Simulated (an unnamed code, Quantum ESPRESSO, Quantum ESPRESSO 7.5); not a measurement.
**Evanescent states of BaO, rock salt type, lattice constant set to 5.69 Å**

How good a tunnel barrier is BaO, rock salt type, lattice constant set to 5.69 Å?

Calculated with Quantum ESPRESSO 7.5; plane-wave DFT, LDA, PseudoDojo norm-conserving pseudopotentials (cross-check by the unnamed code with PAW datasets).

This is a report of a sequence of runs, with most program output left out.

### 1. The starting structure

The structure is cubic, space group Fm-3m (No. 225). Conventional cell: a = 5.690 Å, b = 5.690 Å, c = 5.690 Å, α = 90.00°, β = 90.00°, γ = 90.00°. Nearest to Ba lie 6 O at 2.85 Å. Nearest to O lie 6 Ba at 2.85 Å. Farther neighbours and most contacts between anions are not listed.

### 2. Ground state

pwcond needs a cell whose third axis lies along the current and stands perpendicular to the other two.

scf.in reads:

```
&control
  prefix = 'scf'
  outdir = './out'
  pseudo_dir = './pseudo'
  calculation = 'scf'
  tprnfor = .true.
/
&system
  ibrav = 0
  nat = 4
  ntyp = 2
  ecutwfc = 72
  ecutrho = 288
  occupations = 'fixed'
  nbnd = 20
/
&electrons
  conv_thr = 1e-09
  mixing_beta = 0.6
  electron_maxstep = 120
/
ATOMIC_SPECIES
  Ba  137.3270  Ba.dojo-sr-lda-0.4.1-standard.upf
  O   15.9990  O.dojo-sr-lda-0.4.1-standard.upf
CELL_PARAMETERS angstrom
  4.02343758495146 0.00000000000000 0.00000000000000
  0.00000000000000 4.02343758495146 0.00000000000000
  0.00000000000000 0.00000000000000 5.69000000000000
ATOMIC_POSITIONS crystal
  Ba  0.000000000000 0.000000000000 0.000000000000
  O   0.500000000000 0.500000000000 0.000000000000
  Ba  0.500000000000 0.500000000000 0.500000000000
  O   0.000000000000 0.000000000000 0.500000000000
K_POINTS automatic
  6 6 6 0 0 0
```

Command:

```bash
> OMP_NUM_THREADS=1 mpirun -n 2 pw.x -nk 2 -in scf.in > scf.out
```

Numbers from this step:

* free energy: -2437.1371 eV
* valence top, on the run's zero: 7.211 eV
* conduction bottom, on the run's zero: 9.339 eV
* gap by band count: 2.128 eV

The run needed 15 iterations to bring the estimated error under 1e-09 Ry.

### 3. Complex band structure

ikind = 0 solves one period of the crystal for all kz, real and complex, at each energy and k across. ewind and epsproj trim the two-dimensional plane-wave basis; nz1 sets the subslabs.

cbs.in reads:

```
&inputcond
  outdir = './out'
  prefixl = 'scf'
  band_file = 'cbs'
  ikind = 0
  ewind = 4.0
  epsproj = 1e-05
  nz1 = 7
  energy0 = 7.44
  denergy = -0.24
/
4
  0.00000000 0.00000000 1.00000000
  0.50000000 0.00000000 1.00000000
  0.50000000 0.50000000 1.00000000
  0.25000000 0.00000000 1.00000000
40
```

Command:

```bash
> OMP_NUM_THREADS=1 mpirun -n 2 pwcond.x -in cbs.in > cbs.out
```

Numbers from this step:

| Quantity | Value |
| --- | --- |
| peak of the smallest κ at the zone centre | 0.234 Å⁻¹ |
| energy of the peak at the zone centre | 1.44 eV |
| peak of the smallest κ at (1/2, 0) | 0.35 Å⁻¹ |
| peak of the smallest κ at (1/2, 1/2) | 0.278 Å⁻¹ |
| peak of the smallest κ at (1/4, 0) | 0.282 Å⁻¹ |

K across = (0, 0) in the cell's reciprocal vectors; values within 0.0025 1/Å of each other count once, columns are sorted by size at each energy, a dash where no further value was kept. The Im kz of the slowest decaying states by energy, zero at the highest filled level of the SCF mesh:

```
energy (eV)  decay 1 (Å⁻¹)  decay 2 (Å⁻¹)  decay 3 (Å⁻¹)
      -1.92          0.297          0.853           1.09
      -1.68          0.253          0.816           1.06
      -1.20          0.092          0.728           0.99
      -0.96           0.67          0.955           1.26
      -0.72          0.596          0.919           1.24
      -0.24          0.207           0.84           1.18
       0.00          0.116          0.242          0.385
       0.24          0.161          0.165          0.467
       0.72          0.214          0.261          0.522
       0.96          0.226          0.292          0.529
       1.20          0.232          0.315           0.53
       1.68          0.232           0.35          0.372
       1.92          0.225          0.254          0.362
       2.16          0.212          0.372          0.496
       2.64          0.159          0.385          0.461
       2.88          0.103          0.388          0.439
       3.36          0.386           0.39          0.637
       3.60          0.354          0.387          0.596
       3.84          0.316          0.383          0.558
       4.32          0.212          0.368          0.487
       4.56          0.126          0.356          0.455
       4.80          0.101           0.34          0.424
       5.28          0.211          0.286          0.366
       5.52          0.228          0.239          0.336
       5.76          0.158          0.258          0.305
       6.24          0.228          0.253           0.28
       6.48          0.175          0.269          0.284
       6.72          0.091           0.18          0.278
       7.20          0.278          0.854           2.08
       7.44          0.269          0.848           2.06
```

K across = (0, 0) in the cell's reciprocal vectors. Re kz of states that move upwards against energy, zero at the highest filled level of the SCF mesh:

| energy (eV) | channel 1 (Å⁻¹) | channel 2 (Å⁻¹) | channel 3 (Å⁻¹) | channel 4 (Å⁻¹) |
| --- | --- | --- | --- | --- |
| -1.92 | - | - | - | - |
| -1.44 | - | - | - | - |
| -0.96 | -0.448 | -0.343 | - | - |
| -0.48 | -0.268 | -0.170 | - | - |
| 0.00 | -0.0258 | - | - | - |
| 0.48 | - | - | - | - |
| 0.96 | - | - | - | - |
| 1.44 | - | - | - | - |
| 1.92 | - | - | - | - |
| 2.40 | 0.293 | - | - | - |
| 2.88 | 0.492 | - | - | - |
| 3.12 | -0.535 | 0.0919 | - | - |
| 3.60 | -0.400 | 0.251 | - | - |
| 4.08 | -0.270 | 0.381 | - | - |
| 4.56 | -0.112 | 0.511 | - | - |
| 5.04 | -0.458 | 0.215 | 0.215 | - |
| 5.52 | -0.280 | 0.337 | 0.337 | - |
| 6.00 | 0.432 | 0.432 | - | - |
| 6.48 | 0.515 | 0.515 | - | - |
| 6.96 | -0.511 | -0.511 | 0.126 | 0.244 |
| 7.44 | -0.436 | -0.436 | 0.268 | 0.508 |

K across = (1/2, 0) in the cell's reciprocal vectors; values within 0.0025 1/Å of each other count once, columns are sorted by size at each energy, a dash where no further value was kept. Im kz of the slowest decaying states against energy, zero at the highest filled level of the SCF mesh:

```csv
energy (eV),decay 1 (Å⁻¹),decay 2 (Å⁻¹),decay 3 (Å⁻¹)
-1.92,0.177,0.184,0.509
-1.68,0.414,0.431,0.571
-1.20,0.11,0.131,0.238
-0.96,0.153,0.267,0.384
-0.72,0.414,0.443,0.451
-0.24,0.062,0.519,0.528
0.00,0.162,0.538,0.545
0.24,0.21,0.55,0.556
0.72,0.268,0.562,0.567
0.96,0.287,0.563,0.567
1.20,0.302,0.561,0.565
1.68,0.323,0.55,0.554
1.92,0.33,0.541,0.546
2.16,0.334,0.531,0.535
2.64,0.339,0.502,0.507
2.88,0.34,0.484,0.489
3.36,0.338,0.438,0.442
3.60,0.337,0.405,0.41
3.84,0.35,0.353,0.572
4.32,0.284,0.287,0.538
4.56,0.201,0.518,0.522
4.80,0.062,0.173,0.206
5.28,0.114,0.125,0.441
5.52,0.378,0.389,0.407
5.76,0.327,0.333,0.365
6.24,0.233,0.236,0.241
6.48,0.034,0.192,-
6.72,0.123,0.847,0.855
7.20,0.068,0.246,0.262
7.44,0.032,0.339,0.356
```

K across = (1/2, 1/2) in the cell's reciprocal vectors; values within 0.0025 1/Å of each other count once, columns are sorted by size at each energy, a dash where no further value was kept. Im kz of the slowest decaying states against energy, zero at the highest filled level of the SCF mesh:

| energy (eV) | decay 1 (Å⁻¹) | decay 2 (Å⁻¹) | decay 3 (Å⁻¹) |
| --- | --- | --- | --- |
| -1.92 | 0.313 | 0.809 | 1.77 |
| -1.44 | 0.219 | 0.73 | 1.73 |
| -0.96 | 0.625 | 1.69 | 1.93 |
| -0.48 | 0.454 | 1.64 | 1.90 |
| -0.24 | 0.267 | 1.62 | 1.88 |
| 0.00 | 0.081 | 0.167 | 1.60 |
| 0.24 | 0.17 | 0.283 | 0.443 |
| 0.72 | 0.251 | 0.311 | 0.661 |
| 1.20 | 0.278 | 0.295 | 0.768 |
| 1.68 | 0.204 | 0.321 | 0.836 |
| 2.16 | 0.336 | 0.884 | 1.37 |
| 2.64 | 0.342 | 0.919 | 1.32 |
| 2.88 | 0.342 | 0.934 | 1.29 |
| 3.36 | 0.337 | 0.958 | 1.23 |
| 3.84 | 0.324 | 0.977 | 1.17 |
| 4.32 | 0.3 | 0.993 | 1.10 |
| 4.80 | 0.261 | 1.01 | 1.03 |
| 5.28 | 0.192 | 0.955 | 1.02 |
| 5.76 | 0.871 | 1.04 | 1.32 |
| 6.00 | 0.826 | 1.05 | 1.29 |
| 6.48 | 0.727 | 1.09 | 1.19 |
| 6.96 | 0.261 | 0.618 | 1.11 |
| 7.44 | 0.363 | 0.499 | 1.08 |

K across = (1/4, 0) in the cell's reciprocal vectors; values within 0.0025 1/Å of each other count once, columns are sorted by size at each energy, a dash where no further value was kept. Table of Im kz of the slowest decaying states by energy, zero at the highest filled level of the SCF mesh:

```
energy (eV)  decay 1 (Å⁻¹)  decay 2 (Å⁻¹)  decay 3 (Å⁻¹)
      -1.92          0.263          0.673          0.749
      -1.44          0.116          0.546          0.644
      -0.96          0.254          0.456           1.18
      -0.48          0.208          0.387          0.394
      -0.24          0.032          0.441           0.47
       0.00          0.109          0.147          0.499
       0.24          0.188          0.193          0.515
       0.72          0.243          0.269          0.527
       1.20          0.269          0.315          0.522
       1.68           0.28          0.346          0.506
       2.16          0.281          0.365          0.479
       2.64          0.272          0.375          0.442
       2.88          0.264          0.375          0.418
       3.36          0.169          0.238          0.355
       3.84          0.203          0.244          0.384
       4.32          0.019          0.325          0.374
       4.80          0.201          0.218          0.357
       5.28          0.172          0.331          0.587
       5.76          0.293          0.464          0.618
       6.00          0.239          0.269            0.4
       6.48          0.119          0.327          0.332
       6.96          0.302          0.451          0.604
       7.44            0.1           0.12          0.358
```

### 4. Complex band structure

cbs.w.in is the input of step 3 with these lines changed:

```diff
@@ -3,3 +3,3 @@
   prefixl = 'scf'
-  band_file = 'cbs'
+  band_file = 'cbs.w'
   ikind = 0
@@ -7,3 +7,3 @@
   epsproj = 1e-05
-  nz1 = 7
+  nz1 = 1
   energy0 = 7.44
```

Command:

```bash
> OMP_NUM_THREADS=1 mpirun -n 2 pwcond.x -in cbs.w.in > cbs.w.out
```

The run finished, but its numbers are not taken as the system's. The fault: channel counts that the second code doesn't bear out, a failure of the reduced basis or of the integration along z.

### 5. The same in the unnamed code

As a check, the same structure is run in the unnamed code.

Level of this step: plane-wave DFT, LDA, unnamed-code PAW (unnamed code).

input.yaml reads:

```yaml
crystal:
  lattice:
    - [4.023437585, 0.0, 0.0]
    - [0.0, 4.023437585, 0.0]
    - [0.0, 0.0, 5.69]
  atoms:
    - { symbol: Ba, position: [0.0, 0.0, 0.0] }
    - { symbol: O, position: [0.5, 0.5, 0.0] }
    - { symbol: Ba, position: [0.5, 0.5, 0.5] }
    - { symbol: O, position: [0.0, 0.0, 0.5] }
kpoints:
  mp_grid: { grid: [6, 6, 6] }
hamiltonian:
  xc: lda
scf:
  occupations: { method: fixed }
  convergence: { dr2_threshold: 1.0e-09 }
output:
  transmission:
    leads: [[0, 0]]
    kpoints: [[0, 0], [0.5, 0], [0.5, 0.5], [0.25, 0]]
    e_range: [-1.92, 7.44]
    de: 0.24
```

Command:

```bash
> dft run input.yaml --threads 2 --pin off --max-ram 4096MiB --backend cpu --events-out ev --progress --plain --runs-dir out
```

It took 15 s on 2 threads; peak memory 0.53 GiB.

Numbers from this step:

```
free energy                                      : -12674.8389 eV
gap by band count                                : 2.151 eV
symmetry operations                              : 32
slowest decay at the grid energy nearest mid-gap : 0.2328 Å⁻¹
peak of the smallest κ at the zone centre        : 0.2399 Å⁻¹
peak of the smallest κ at (1/2, 0)               : 0.3529 Å⁻¹
peak of the smallest κ at (1/2, 1/2)             : 0.2893 Å⁻¹
peak of the smallest κ at (1/4, 0)               : 0.2866 Å⁻¹
valence top, on the run's zero                   : 7.134 eV
```

K across = (0, 0) in the cell's reciprocal vectors; values within 0.0025 1/Å of each other count once, columns are sorted by size at each energy, a dash where no further value was kept. The Im kz of the slowest decaying states by energy, zero at the highest filled level of the SCF mesh:

| energy (eV) | decay 1 (Å⁻¹) | decay 2 (Å⁻¹) | decay 3 (Å⁻¹) |
| --- | --- | --- | --- |
| -1.92 | 0.295 | 0.851 | 1.11 |
| -1.68 | 0.250 | 0.815 | 1.08 |
| -1.44 | 0.189 | 0.773 | 1.05 |
| -1.20 | 0.0767 | 0.723 | 1.01 |
| -0.96 | 0.663 | 0.976 | 1.32 |
| -0.72 | 0.583 | 0.939 | 1.29 |
| -0.48 | 0.455 | 0.901 | 1.26 |
| -0.24 | 0.0279 | 0.140 | 0.86 |
| 0.00 | 0.0112 | 0.136 | 0.330 |
| 0.24 | 0.164 | 0.178 | 0.503 |
| 0.72 | 0.222 | 0.264 | 0.545 |
| 0.96 | 0.233 | 0.294 | 0.550 |
| 1.20 | 0.239 | 0.318 | 0.549 |
| 1.44 | 0.240 | 0.337 | 0.476 |
| 1.68 | 0.237 | 0.353 | 0.389 |
| 1.92 | 0.229 | 0.273 | 0.365 |
| 2.16 | 0.216 | 0.375 | 0.511 |
| 2.40 | 0.195 | 0.383 | 0.494 |
| 2.64 | 0.163 | 0.388 | 0.475 |
| 2.88 | 0.109 | 0.392 | 0.453 |
| 3.12 | 0.394 | 0.428 | 0.719 |
| 3.36 | 0.393 | 0.400 | 0.676 |
| 3.60 | 0.367 | 0.391 | 0.633 |
| 3.84 | 0.329 | 0.387 | 0.592 |
| 4.08 | 0.283 | 0.380 | 0.552 |
| 4.32 | 0.225 | 0.371 | 0.514 |
| 4.56 | 0.142 | 0.359 | 0.479 |
| 4.80 | 0.0835 | 0.343 | 0.446 |
| 5.28 | 0.187 | 0.288 | 0.383 |
| 5.52 | 0.208 | 0.232 | 0.351 |
| 5.76 | 0.149 | 0.220 | 0.318 |
| 6.00 | 0.215 | 0.224 | 0.281 |
| 6.24 | 0.222 | 0.239 | 0.243 |
| 6.48 | 0.186 | 0.212 | 0.257 |
| 6.72 | 0.106 | 0.196 | 0.222 |
| 6.96 | 0.169 | 0.257 | 0.908 |
| 7.20 | 0.126 | 0.244 | 0.906 |
| 7.44 | 0.0174 | 0.221 | 0.905 |

K across = (0, 0) in the cell's reciprocal vectors. Table of Re kz of states that move upwards by energy, zero at the highest filled level of the SCF mesh:

```
energy (eV)  channel 1 (Å⁻¹)  channel 2 (Å⁻¹)  channel 3 (Å⁻¹)  channel 4 (Å⁻¹)
      -1.92                -                -                -                -
      -1.20                -                -                -                -
      -0.48           -0.266           -0.150                -                -
       0.00                -                -                -                -
       0.72                -                -                -                -
       1.44                -                -                -                -
       2.16           0.0542                -                -                -
       2.88            0.494                -                -                -
       3.36           -0.461            0.175                -                -
       4.08           -0.265            0.376                -                -
       4.80           -0.530            0.109            0.109                -
       5.52           -0.284            0.342            0.342                -
       6.00            0.441            0.441                -                -
       6.72           -0.534           -0.534                -                -
       7.44           -0.413           -0.413            0.264            0.538
```

K across = (1/2, 0) in the cell's reciprocal vectors; values within 0.0025 1/Å of each other count once, columns are sorted by size at each energy, a dash where no further value was kept. Im kz of the slowest decaying states against energy, zero at the highest filled level of the SCF mesh:

| energy (eV) | decay 1 (Å⁻¹) | decay 2 (Å⁻¹) | decay 3 (Å⁻¹) |
| --- | --- | --- | --- |
| -1.92 | 0.177 | 0.514 | 0.649 |
| -1.68 | 0.416 | 0.576 | - |
| -1.20 | 0.0990 | 0.220 | 0.304 |
| -0.96 | 0.297 | 0.413 | - |
| -0.72 | 0.459 | 0.472 | - |
| -0.24 | 0.0797 | 0.535 | 0.576 |
| 0.00 | 0.169 | 0.551 | 0.605 |
| 0.24 | 0.216 | 0.562 | 0.625 |
| 0.72 | 0.273 | 0.571 | 0.650 |
| 0.96 | 0.292 | 0.571 | 0.656 |
| 1.20 | 0.306 | 0.568 | 0.659 |
| 1.68 | 0.327 | 0.555 | 0.659 |
| 1.92 | 0.334 | 0.545 | 0.656 |
| 2.16 | 0.339 | 0.533 | 0.651 |
| 2.64 | 0.344 | 0.501 | 0.637 |
| 2.88 | 0.345 | 0.481 | 0.627 |
| 3.36 | 0.345 | 0.426 | 0.603 |
| 3.60 | 0.353 | 0.380 | 0.588 |
| 3.84 | 0.343 | 0.572 | 1.01 |
| 4.32 | 0.264 | 0.533 | 0.891 |
| 4.56 | 0.233 | 0.510 | 0.817 |
| 4.80 | 0.110 | 0.223 | 0.484 |
| 5.28 | 0.120 | 0.419 | 0.488 |
| 5.52 | 0.378 | 0.399 | 0.636 |
| 5.76 | 0.326 | 0.337 | 0.687 |
| 6.24 | 0.140 | 0.243 | 0.730 |
| 6.48 | 0.192 | 0.735 | 1.45 |
| 6.72 | 0.122 | 0.732 | 1.41 |
| 7.20 | 0.187 | 0.708 | 1.33 |
| 7.44 | 0.245 | 0.687 | 1.28 |

K across = (1/2, 1/2) in the cell's reciprocal vectors; values within 0.0025 1/Å of each other count once, columns are sorted by size at each energy, a dash where no further value was kept. The Im kz of the slowest decaying states by energy, zero at the highest filled level of the SCF mesh:

```csv
energy (eV),decay 1 (Å⁻¹),decay 2 (Å⁻¹),decay 3 (Å⁻¹)
-1.92,0.311,0.807,-
-1.44,0.214,0.728,-
-0.96,0.621,-,-
-0.48,0.444,-,-
-0.24,0.228,-,-
0.00,0.0304,0.106,0.227
0.24,0.183,0.309,0.456
0.72,0.259,0.326,0.671
1.20,0.289,0.301,0.778
1.68,0.214,0.327,0.849
2.16,0.341,0.900,-
2.64,0.347,0.939,-
2.88,0.347,0.956,1.48
3.36,0.342,0.986,1.42
3.84,0.328,1.01,1.35
4.32,0.305,1.04,1.28
4.80,0.266,1.09,1.21
5.28,0.197,1.13,1.14
5.76,1.04,1.11,-
6.00,0.994,1.10,1.49
6.48,0.890,1.06,1.43
6.96,0.257,0.770,1.02
7.44,0.369,0.629,0.974
```

K across = (1/4, 0) in the cell's reciprocal vectors; values within 0.0025 1/Å of each other count once, columns are sorted by size at each energy, a dash where no further value was kept. Table of Im kz of the slowest decaying states by energy, zero at the highest filled level of the SCF mesh:

```
energy (eV)  decay 1 (Å⁻¹)  decay 2 (Å⁻¹)  decay 3 (Å⁻¹)
      -1.92          0.261          0.674          0.752
      -1.44          0.107          0.540          0.643
      -0.96          0.103          0.203          0.438
      -0.48          0.280          0.415          0.438
      -0.24         0.0769          0.468          0.494
       0.00          0.114          0.161          0.518
       0.24          0.191          0.203          0.531
       0.72          0.250          0.271          0.540
       1.20          0.275          0.318          0.534
       1.68          0.285          0.349          0.515
       2.16          0.286          0.369          0.487
       2.64          0.276          0.380          0.447
       2.88          0.268          0.380          0.421
       3.36          0.144          0.243          0.354
       3.84          0.220          0.388          0.403
       4.32         0.0318          0.329          0.379
       4.80          0.209          0.217          0.362
       5.28          0.168          0.336          0.607
       5.76         0.0531          0.296          0.498
       6.00          0.226          0.270          0.433
       6.48          0.142          0.323          0.468
       6.96          0.283          0.532          0.674
       7.44         0.0479          0.106          0.301
```

### 6. The arithmetic

T falls as exp(−2κd). With κ = 0.229 1/Å, 10 Å of barrier pass exp(−2 × 0.229 × 10) = 0.010 of that channel, interfaces aside.

### 7. Outcome

```
gap on the SCF mesh                                                  : 2.13 eV
smallest κ at mid-gap among the four k points, at the zone centre    : 0.229 Å⁻¹
peak of the smallest κ in the stop band at the zone centre           : 0.234 Å⁻¹
peak of the smallest κ in the stop band at (1/2, 0)                  : 0.350 Å⁻¹
peak of the smallest κ in the stop band at (1/2, 1/2)                : 0.278 Å⁻¹
peak of the smallest κ in the stop band at (1/4, 0)                  : 0.282 Å⁻¹
energy of the peak at the zone centre, over the highest filled level : 1.44 eV
peak at the zone centre by unnamed                                   : 0.240 Å⁻¹
```

In words: With a gap of 2.13 eV on the mesh, the smallest κ at mid-gap among the four k points, at the zone centre is 0.229 Å⁻¹ (LDA, PseudoDojo norm-conserving). For a barrier with the Fermi level at mid-gap the slowest state found, at the zone centre, loses a factor of ten in probability every 5.0 Å or so. Stop bands away from the zone centre are mostly wider than the gap, so their peaks can lie above the conduction bottom. At the zone centre pwcond's peak is 0.234 and the unnamed code's 0.240 1/Å, 2 % apart. The cell is the a/√2 one, turned by 45°, with two primitive cells, so X along [001] folds onto kz = 0. A semilocal gap is too small, often by a third to a half and by more in narrow-gap crystals, so real barriers decay faster. Spin-orbit coupling is left out; depending on the atoms that carry the levels of interest, it can split and shift them by tens to hundreds of meV.

[Logs are printed without paths, hosts, clocks, repeated set-up lines and the standing remarks that a program may print on its own settings, such as how far it seeks lower states.]

[Hosts, paths, dates, database ids (printed as entryN), source tags and the programs' standing remarks are cut or masked in the printed files.]

[Maps of the electrostatic potential energy from the unnamed code leave out the sawtooth potential of an applied field or a dipole correction, so their vacuum need not be flat; planar profiles and work functions include it.]
